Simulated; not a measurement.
# Converging the field response of a RbMgF3 (001), MgF2 faces film

Which settings does the induced dipole of a RbMgF3 (001), MgF2 faces film need, and which can be cut?

Main program and level: unnamed code; plane-wave DFT, PBE, built-in PAW, in the first sound run; inputs show where later runs differ.

**1. Starting point**

The cell holds 13 atoms: 3 Mg, 8 F and 2 Rb. Cell: a = 4.060 Å, b = 4.060 Å, c = 26.120 Å, α = 90.0°, β = 90.0°, γ = 90.0°. It derives from RbMgF3 (perovskite RbMgF3). Vacuum lies along c.

**2. Run, setting first choice**

The first choice: the default cutoff of 420 eV, a 6×6×1 mesh, 18 Å of vacuum, 0.1 V/Å and a tight threshold. Each later run changes one input against this one; other functionals and files bring their own cutoffs.

Input file input.yaml:

```yaml
crystal:
  lattice:
    - [4.06, 0.0, 0.0]
    - [0.0, 4.06, 0.0]
    - [0.0, 0.0, 26.12]
  atoms:
    - { symbol: Mg, position: [0.5, 0.5, 0.3445635528] }
    - { symbol: F, position: [0.0, 0.5, 0.3445635528] }
    - { symbol: F, position: [0.5, 0.0, 0.3445635528] }
    - { symbol: Rb, position: [0.0, 0.0, 0.4222817764] }
    - { symbol: F, position: [0.5, 0.5, 0.4222817764] }
    - { symbol: Mg, position: [0.5, 0.5, 0.5] }
    - { symbol: F, position: [0.0, 0.5, 0.5] }
    - { symbol: F, position: [0.5, 0.0, 0.5] }
    - { symbol: Rb, position: [0.0, 0.0, 0.5777182236] }
    - { symbol: F, position: [0.5, 0.5, 0.5777182236] }
    - { symbol: Mg, position: [0.5, 0.5, 0.6554364472] }
    - { symbol: F, position: [0.0, 0.5, 0.6554364472] }
    - { symbol: F, position: [0.5, 0.0, 0.6554364472] }
kpoints:
  mp_grid: { grid: [6, 6, 1] }
hamiltonian:
  xc: pbe
scf:
  occupations: { method: fixed }
  convergence: { dr2_threshold: 1.0e-10 }
efield:
  axis: 3
  dipole_correction: true
  ramp_position: 0.97
  ramp_width: 0.06
  amplitude: 0.1
output:
  write_potential: true
  write_density: true
  volumetric_format: npy
```

Started as:

```
$ dft run input.yaml --threads 4 --pin off --max-ram 6144MiB --backend cpu --events-out ev --progress --plain --runs-dir out
```

Numbers of over 12 decimals in the logs are rounded to 6 here.

The program printed:

```text
Engine: dft, x86_64-unknown-linux-gnu
Pseudopotentials: kind: paw
Pseudopotential: Mg, paw, valence charge 10, recommended cutoff 420 eV (normal), Mg.paw
Pseudopotential: F, paw, valence charge 7, recommended cutoff 420 eV (normal), F.paw
Pseudopotential: Rb, paw, valence charge 9, recommended cutoff 420 eV (normal), Rb.paw
Functional definition: PBE
  parameter kappa = 0.804
  parameter beta = 0.066725
  exchange = pbe_x(kappa = kappa, mu = beta*pi^2/3)
  correlation = pbe_c(beta = beta)
Crystal: 13 atoms, lattice volume = 430.552 Å³
Basis set: ecut = 420 eV, 8439 PW (Γ)
Bands: 65, of which v1, the nominal top of the filled ones, is band 52 counted from 1 (51 counted from 0)
Symmetry: 8 space group operations
k-points: 10 of 36
Non-local potential: Mg, projectors of the file, l = 0: 3, l = 1: 2, l = 2: 1
Non-local potential: F, projectors of the file, l = 0: 2, l = 1: 2, l = 2: 1
Non-local potential: Rb, projectors of the file, l = 0: 3, l = 1: 2, l = 2: 2
PAW form: soft (Blöchl's): semilocal exchange-correlation on the pseudo side does not see the compensation charge
PAW one-centre angular grid: Mg, 110 points (default); XC on 64 Gauss nodes
PAW one-centre angular grid: F, 110 points (default); XC on 64 Gauss nodes
PAW one-centre angular grid: Rb, 110 points (default); XC on 64 Gauss nodes
Initial density: superposition of atomic densities (neutral atoms: chi_scale 0, normalization atom, screened)
Initial wavefunctions: pseudopotential atomic-orbital guess
Functional: x = pbe(κ = 0.804, μ = 0.219515), c = pbe(β = 0.066725)
SCF iter   1: F=—  HF=-18799.694205 eV  |F-HF|=—  |Δ(HF+E_count)|=         —  Δρ=7.21e-2  dr2=2.24e1  ethr=3.10e-3  p=0.097 e·Å  D=4.06e-2 V/Å  ΔV_dip=-1.06 eV  dr2_dipole=1.80e-3  V_vac-E_F(+/−)=13.64/12.31 eV  ⟨swp⟩=5.4  Hψ=2310  notcnv=0  defer=104
efield: sawtooth ramp at fractional position 0.9700 (set: `efield.ramp_position`, or a place that a band, a saddle search or an elastic batch's reference lends), width 0.0600; the density the first Hamiltonian is built on has a dipole p = 0.097 e·Å; the dipole correction subtracts the counter field D = 4.06e-2 V/Å, which shifts the + side's vacuum level by -1.06 eV against the − side's; the planar-averaged density in the ramp window peaks in size at 5.1e-7 e/Å³
preconditioner: auto → Resta (q_TF=auto, 2.153 Å⁻¹)  ε∞=1.7  [insulator: Δε(μ)=8.651 eV  Ē_g=19.127 eV  n_scr=68 (ndim 8)  ℏωp=16.0 eV  f_vac=0.560  ε∞_Penn≈1.7  vacuum switching on, ρ_ref=2.7e-2 e/Å³]
SCF iter   2: F=—  HF=-18792.865763 eV  |F-HF|=—  |Δ(HF+E_count)|=    6.83e0  Δρ=3.50e-2  dr2=1.97e0  ethr=3.10e-3  p=0.066 e·Å  D=2.78e-2 V/Å  ΔV_dip=-0.73 eV  dr2_dipole=8.80e-5  V_vac-E_F(+/−)=8.60/6.93 eV  ⟨swp⟩=3.3  Hψ=1442  notcnv=0  defer=108  κ⁻¹=1.0e0(r=1)
SCF iter   3: F=—  HF=-18792.421987 eV  |F-HF|=—  |Δ(HF+E_count)|=   4.44e-1  Δρ=1.05e-2  dr2=4.04e-1  ethr=1.90e-3  p=0.061 e·Å  D=2.54e-2 V/Å  ΔV_dip=-0.66 eV  dr2_dipole=3.54e-5  V_vac-E_F(+/−)=8.53/6.80 eV  ⟨swp⟩=2.0  Hψ=1024  notcnv=0  defer=100  κ⁻¹=1.2e-2(r=2)
SCF iter   4: F=—  HF=-18792.384298 eV  |F-HF|=—  |Δ(HF+E_count)|=   3.77e-2  Δρ=1.69e-3  dr2=8.90e-3  ethr=3.89e-4  p=0.052 e·Å  D=2.18e-2 V/Å  ΔV_dip=-0.57 eV  dr2_dipole=5.52e-6  V_vac-E_F(+/−)=7.37/5.55 eV  ⟨swp⟩=2.4  Hψ=1042  notcnv=0  defer=107  κ⁻¹=3.6e-4(r=3)
SCF iter   5: F=—  HF=-18792.385228 eV  |F-HF|=—  |Δ(HF+E_count)|=   9.30e-4  Δρ=7.80e-4  dr2=1.42e-3  ethr=8.56e-6  p=0.054 e·Å  D=2.26e-2 V/Å  ΔV_dip=-0.59 eV  dr2_dipole=6.36e-8  V_vac-E_F(+/−)=7.48/5.68 eV  ⟨swp⟩=3.1  Hψ=999  notcnv=0  defer=110  κ⁻¹=2.0e-4(r=4)
SCF iter   6: F=—  HF=-18792.385932 eV  |F-HF|=—  |Δ(HF+E_count)|=   7.04e-4  Δρ=2.09e-4  dr2=1.25e-4  ethr=1.36e-6  p=0.054 e·Å  D=2.28e-2 V/Å  ΔV_dip=-0.60 eV  dr2_dipole=5.81e-8  V_vac-E_F(+/−)=7.48/5.69 eV  ⟨swp⟩=2.2  Hψ=938  notcnv=0  defer=110  κ⁻¹=5.0e-6(r=5)
SCF iter   7: F=—  HF=-18792.386016 eV  |F-HF|=—  |Δ(HF+E_count)|=   8.33e-5  Δρ=8.72e-5  dr2=1.97e-5  ethr=1.20e-7  p=0.054 e·Å  D=2.27e-2 V/Å  ΔV_dip=-0.59 eV  dr2_dipole=4.92e-9  V_vac-E_F(+/−)=7.46/5.66 eV  ⟨swp⟩=2.0  Hψ=965  notcnv=0  defer=108  κ⁻¹=4.0e-7(r=6)
SCF iter   8: F=—  HF=-18792.386029 eV  |F-HF|=—  |Δ(HF+E_count)|=   1.37e-5  Δρ=1.78e-5  dr2=1.18e-6  ethr=1.89e-8  p=0.054 e·Å  D=2.28e-2 V/Å  ΔV_dip=-0.59 eV  dr2_dipole=1.60e-10  V_vac-E_F(+/−)=7.46/5.67 eV  ⟨swp⟩=2.0  Hψ=893  notcnv=0  defer=97  κ⁻¹=4.4e-8(r=7)
SCF iter   9: F=—  HF=-18792.386256 eV  |F-HF|=—  |Δ(HF+E_count)|=   2.27e-4  Δρ=5.74e-6  dr2=9.59e-8  ethr=1.13e-9  p=0.054 e·Å  D=2.28e-2 V/Å  ΔV_dip=-0.59 eV  dr2_dipole=2.42e-11  V_vac-E_F(+/−)=7.46/5.67 eV  ⟨swp⟩=2.0  Hψ=1014  notcnv=0  defer=86  κ⁻¹=4.9e-9(r=8)
SCF iter  10: F=—  HF=-18792.386256 eV  |F-HF|=—  |Δ(HF+E_count)|=   4.19e-8  Δρ=1.46e-6  dr2=6.65e-9  ethr=9.22e-11  p=0.054 e·Å  D=2.28e-2 V/Å  ΔV_dip=-0.59 eV  dr2_dipole=1.46e-14  V_vac-E_F(+/−)=7.46/5.67 eV  ⟨swp⟩=2.0  Hψ=909  notcnv=0  defer=86  κ⁻¹=5.2e-9(r=8)
SCF iter  11: F=—  HF=-18792.386256 eV  |F-HF|=—  |Δ(HF+E_count)|=   7.45e-9  Δρ=4.38e-7  dr2=4.47e-10  ethr=6.39e-12  p=0.054 e·Å  D=2.28e-2 V/Å  ΔV_dip=-0.59 eV  dr2_dipole=6.20e-15  V_vac-E_F(+/−)=7.46/5.67 eV  ⟨swp⟩=2.0  Hψ=980  notcnv=0  defer=86  κ⁻¹=7.4e-9(r=8)
SCF iter  12: F=-18792.386256 eV  HF=-18792.386256 eV  |F-HF|=2.18e-11  |Δ(HF+E_count)|=  2.04e-10  Δρ=1.40e-7  dr2=3.76e-11  ethr=1.00e-12  p=0.054 e·Å  D=2.28e-2 V/Å  ΔV_dip=-0.59 eV  dr2_dipole=4.95e-15  V_vac-E_F(+/−)=7.46/5.67 eV  ⟨swp⟩=15.7  Hψ=3320  notcnv=0
SCF 1 converged in 12 iterations: F = -18792.386256 eV  dr2 = 3.76e-11
  greatest PAW one-centre occupation: 1.000 electrons in one spin orbital (limit 2), on the Mg atom at site 5 (counted from 0), in its partial waves of l = 0
WARN: The output density's exchange-correlation potential varies sharply where the density is thin. Do not read a vacuum level from v_tot or v_xc, or from such a field of the output density. On a cell that repeats whose density bears no net charge and no dipole along the vacuum's axis use v_es (v_loc + v_h of the components); under efield.dipole_correction with no amplitude use v_es + v_field, which holds any externa [...]
SCF converged after 12 iterations
Stability not checked: this state was not tested for a lower state beside it, because the mixer in use, unlike msr1, does not test its closes by its own steps (another_mixer; see scf.mixing.algorithm and scf.lower_state_search)
Free energy (F): -18792.386256 eV
Harris-Foulkes:  -18792.386256 eV  (|F-HF|=2.18e-11)
Internal energy: -18792.386256 eV  (E = F + TS)
E sigma→0 (E₀):  -18792.386256 eV
Fermi energy:    -2.718014 eV
Dipole field:    D = 0.022766 V/Å  (p = 0.054168 e·Å, saw-weighted, corrected)
Work function:   not extracted (applied field tilts the vacuum); planar V_es + V_field profile in the machine report
Levels:          The Fermi level and band energies are counted from a zero that moves with the ramp; work functions are not
--- Per-component energies (eV) ---
  E_band       = -1967.078963
  E_kinetic    = 2278.894815
  E_local      = -104261.930387  (includes V_loc(G=0)·N_el)
  E_nonlocal   = 1218.998437
  E_hartree    = 50350.042221
  E_xc         = -994.535944
  E_vxc        = -1214.546935  (∫ρ·V_xc dr)
  E_paw        = -7718.890624  (= ΣΔE_a)
  E_vpaw       = -688.592207  (= ΣTr[D̂ρ^β])
  E_aug_tail   = 0.016841  (compensation charges beyond the density's cutoff)
  E_efield     = -0.004800  (sawtooth field / dipole correction)
  E_vefield    = -0.004184  (∫n·V_field dr)
  E_ewald      = 40335.023185
  E_smearing   = -0.000000  (= −TS)
  E_closure    = -0.000000  (closes the sum)
  Σ components = -18792.386256   (vs F -18792.386256, Δ=0.00e0)
--- Band table (eV; the first three rows and the last of 10) ---
  k-point 0: bands = [... 48 lower, -3.3528, -3.3528, -3.1354, -3.1354, 2.3635, 2.9731, 3.6042, 4.6629, ... 9 higher]
  k-point 1: bands = [... 48 lower, -3.4270, -3.3466, -3.2161, -3.2094, 2.6373, 3.2580, 3.8684, 4.9488, ... 9 higher]
  k-point 2: bands = [... 48 lower, -3.4981, -3.3854, -3.3141, -3.2066, 3.3676, 3.9964, 4.6265, 5.6909, ... 9 higher]
  k-point 9: bands = [... 48 lower, -3.1517, -3.0836, -3.0523, -2.7180, 5.3553, 5.9080, 6.9768, 6.9768, ... 9 higher]
```

Elapsed: 12 s, on 4 threads of AMD EPYC 7R43, shared host; peak memory 0.99 GiB; 40 s of CPU time.

This step gave:

- gap on the k-mesh: 5.082 eV
- dipole along the normal: 0.05417 e·Å
- equivalent conductor thickness p/(ε₀AE): 5.946 Å

Running mean over 4.06 Å of the planar mean, with the applied field; the ramp of the sawtooth is left out. Electron's electrostatic potential energy less the highest filled level against z:

```
z (Å)  electron's electrostatic potential energy less the highest filled level (eV)
  3.5                                                                          5.94
  4.0                                                                          5.99
  4.5                                                                          6.04
  5.0                                                                          6.09
  5.5                                                                          6.12
  6.0                                                                          6.12
  6.5                                                                          5.81
  7.0                                                                          4.46
  7.5                                                                          3.19
  8.0                                                                          2.85
  8.5                                                                          2.36
  9.0                                                                         0.753
  9.5                                                                        -0.848
 10.0                                                                         -1.31
 10.5                                                                         -1.38
 11.0                                                                         -1.40
 11.5                                                                         -1.39
 12.0                                                                         -1.36
 12.5                                                                         -1.34
 13.0                                                                         -1.32
 13.5                                                                         -1.30
 14.0                                                                         -1.27
 14.5                                                                         -1.25
 15.0                                                                         -1.22
 15.5                                                                         -1.17
 16.0                                                                         -1.07
 16.5                                                                        -0.738
 17.0                                                                         0.637
 17.5                                                                          2.49
 18.0                                                                          3.27
 18.5                                                                          3.61
 19.0                                                                          4.69
 19.5                                                                          6.28
 20.0                                                                          6.89
 20.5                                                                          7.02
 21.0                                                                          7.09
 21.5                                                                          7.14
 22.0                                                                          7.20
 22.5                                                                          7.25
 23.0                                                                          7.30
```

The dipole corresponds to a conductor 5.946 Å thick.

**3. Single point, box 26.1 Å**

Edit input.yaml of step 2 so:

```diff
@@ -32,2 +32,4 @@
   amplitude: 0.1
+basis:
+  ecutwfc: "250 eV"
 output:
```

The program printed:

```text
Warning: basis.ecutwfc = 250 eV is below the records' recommended 420 eV, and the density's cutoff is lower with it unless basis.ecutrho_ratio is high enough to keep the records' density cutoff: compare with a run at a higher cutoff
[...]
k-point 0: bands = [... 48 lower, -3.5823, -3.5742, -3.3440, -3.3440, 2.2364, 2.8607, 3.2008, 4.3262, ... 9 higher]
  k-point 1: bands = [... 48 lower, -3.6142, -3.4911, -3.4119, -3.3842, 2.5132, 3.1511, 3.4662, 4.5987, ... 9 higher]
  k-point 2: bands = [... 48 lower, -3.6209, -3.5381, -3.4888, -3.3715, 3.2511, 3.8977, 4.2256, 5.3479, ... 9 higher]
  k-point 9: bands = [... 48 lower, -3.3383, -3.3048, -3.2583, -2.9224, 5.2852, 5.8424, 6.8556, 6.8556, ... 9 higher]
[key lines of the parts left out:]
SCF converged after 12 iterations
Free energy (F): -18768.728961 eV
Fermi energy:    -2.922432 eV
Dipole field:    D = 0.022684 V/Å  (p = 0.053973 e·Å, saw-weighted, corrected)
```

Elapsed: 4.9 s, on 4 threads; peak memory 0.62 GiB; 18 s of CPU time.

The dipole corresponds to a conductor 5.925 Å thick, -0.36 % from the first choice, at 0.46 times its CPU time.

**4. Single point, box 26.1 Å (run 2)**

Edit input.yaml of step 3 so:

```diff
@@ -33,3 +33,3 @@
 basis:
-  ecutwfc: "250 eV"
+  ecutwfc: "330 eV"
 output:
```

The program printed:

```text
[...]
Crystal: 13 atoms, lattice volume = 430.552 Å³
Basis set: ecut = 330 eV, 5813 PW (Γ)
Bands: 65, of which v1, the nominal top of the filled ones, is band 52 counted from 1 (51 counted from 0)
Symmetry: 8 space group operations
k-points: 10 of 36
[...]
k-point 0: bands = [... 48 lower, -3.3701, -3.3701, -3.1511, -3.1511, 2.3496, 2.9639, 3.4643, 4.5674, ... 9 higher]
  k-point 1: bands = [... 48 lower, -3.4406, -3.3632, -3.2296, -3.2222, 2.6230, 3.2488, 3.7277, 4.8445, ... 9 higher]
  k-point 2: bands = [... 48 lower, -3.5100, -3.3931, -3.3252, -3.2213, 3.3545, 3.9881, 4.4857, 5.5876, ... 9 higher]
  k-point 9: bands = [... 48 lower, -3.1674, -3.0941, -3.0645, -2.7282, 5.3486, 5.9019, 6.9666, 6.9666, ... 9 higher]
[key lines of the parts left out:]
SCF converged after 12 iterations
Free energy (F): -18790.476965 eV
Fermi energy:    -2.728231 eV
Dipole field:    D = 0.022741 V/Å  (p = 0.054109 e·Å, saw-weighted, corrected)
```

It took 7.2 s on 4 threads; peak memory 0.77 GiB.

The dipole corresponds to a conductor 5.940 Å thick, -0.11 % from the first choice, at 0.68 times its CPU time.

**5. Run, box 26.1 Å**

Edit input.yaml of step 4 so:

```diff
@@ -33,3 +33,3 @@
 basis:
-  ecutwfc: "330 eV"
+  ecutwfc: "600 eV"
 output:
```

The program printed:

```text
[...]
Crystal: 13 atoms, lattice volume = 430.552 Å³
Basis set: ecut = 600 eV, 14389 PW (Γ)
Bands: 65, of which v1, the nominal top of the filled ones, is band 52 counted from 1 (51 counted from 0)
Symmetry: 8 space group operations
k-points: 10 of 36
[...]
k-point 0: bands = [... 48 lower, -3.3516, -3.3516, -3.1342, -3.1342, 2.3661, 2.9751, 3.6035, 4.6634, ... 9 higher]
  k-point 1: bands = [... 48 lower, -3.4259, -3.3459, -3.2151, -3.2084, 2.6400, 3.2602, 3.8677, 4.9495, ... 9 higher]
  k-point 2: bands = [... 48 lower, -3.4974, -3.3847, -3.3133, -3.2061, 3.3706, 3.9989, 4.6258, 5.6917, ... 9 higher]
  k-point 9: bands = [... 48 lower, -3.1511, -3.0828, -3.0512, -2.7173, 5.3578, 5.9101, 6.9780, 6.9780, ... 9 higher]
[key lines of the parts left out:]
SCF converged after 12 iterations
Free energy (F): -18792.426934 eV
Fermi energy:    -2.717259 eV
Dipole field:    D = 0.022768 V/Å  (p = 0.054175 e·Å, saw-weighted, corrected)
```

Wall time 17 s (4 threads); peak memory 1.5 GiB; 67 s of CPU time.

The dipole corresponds to a conductor 5.947 Å thick, +0.01 % from the first choice, at 1.7 times its CPU time.

**6. Single point, box 26.1 Å (run 3)**

Edit input.yaml of step 5 so:

```diff
@@ -20,3 +20,3 @@
 kpoints:
-  mp_grid: { grid: [6, 6, 1] }
+  mp_grid: { grid: [1, 1, 1] }
 hamiltonian:
@@ -32,4 +32,2 @@
   amplitude: 0.1
-basis:
-  ecutwfc: "600 eV"
 output:
```

The program printed:

```text
[...]
Crystal: 13 atoms, lattice volume = 430.552 Å³
Basis set: ecut = 420 eV, 8439 PW (Γ)
Bands: 65, of which v1, the nominal top of the filled ones, is band 52 counted from 1 (51 counted from 0)
Symmetry: 8 space group operations
k-points: 1
[...]
Internal energy: -18788.355085 eV  (E = F + TS)
E sigma→0 (E₀):  -18788.355085 eV
Fermi energy:    -2.973383 eV
Dipole field:    D = 0.024404 V/Å  (p = 0.058066 e·Å, saw-weighted, corrected)
Work function:   not extracted (applied field tilts the vacuum); planar V_es + V_field profile in the machine report
[...]
--- Band table (eV) ---
  k-point 0: bands = [... 48 lower, -3.1981, -3.1981, -2.9734, -2.9734, 2.3526, 2.9362, 3.6393, 4.6741, ... 9 higher]
[key lines of the parts left out:]
SCF converged after 12 iterations
Free energy (F): -18788.355085 eV
```

Elapsed: 1.7 s, on 4 threads; peak memory 0.46 GiB.

The dipole corresponds to a conductor 6.374 Å thick, +7.20 % from the first choice, at 0.13 times its CPU time.

**7. Single point, box 26.1 Å (run 4)**

Edit input.yaml of step 6 so:

```diff
@@ -20,3 +20,3 @@
 kpoints:
-  mp_grid: { grid: [1, 1, 1] }
+  mp_grid: { grid: [2, 2, 1] }
 hamiltonian:
```

The program printed:

```text
[...]
Crystal: 13 atoms, lattice volume = 430.552 Å³
Basis set: ecut = 420 eV, 8439 PW (Γ)
Bands: 65, of which v1, the nominal top of the filled ones, is band 52 counted from 1 (51 counted from 0)
Symmetry: 8 space group operations
k-points: 3 of 4
[...]
--- Band table (eV) ---
  k-point 0: bands = [... 48 lower, -3.3469, -3.3469, -3.1288, -3.1288, 2.3643, 2.9734, 3.6041, 4.6633, ... 9 higher]
  k-point 1: bands = [... 48 lower, -3.5166, -3.5062, -3.3808, -3.1436, 4.1085, 4.6982, 5.1699, 5.8416, ... 9 higher]
  k-point 2: bands = [... 48 lower, -3.1457, -3.0761, -3.0479, -2.7112, 5.3564, 5.9084, 6.9781, 6.9781, ... 9 higher]
[key lines of the parts left out:]
SCF converged after 12 iterations
Free energy (F): -18792.359068 eV
Fermi energy:    -2.711250 eV
Dipole field:    D = 0.022799 V/Å  (p = 0.054248 e·Å, saw-weighted, corrected)
```

The job ended after 2.7 s (4 threads; peak memory 0.72 GiB; 9.4 s of CPU time).

The dipole corresponds to a conductor 5.955 Å thick, +0.15 % from the first choice, at 0.24 times its CPU time.

[end of part 1 of 3]

[Logs are printed without paths, hosts, clocks, repeated set-up lines and the standing remarks that a program may print on its own settings, such as how far it seeks lower states.]

[Hosts, paths, dates, database ids (printed as entryN), source tags and the programs' standing remarks are cut or masked in the printed files.]

[Maps of the electrostatic potential energy from the program leave out the sawtooth potential of an applied field or a dipole correction, so their vacuum need not be flat; planar profiles and work functions include it.]
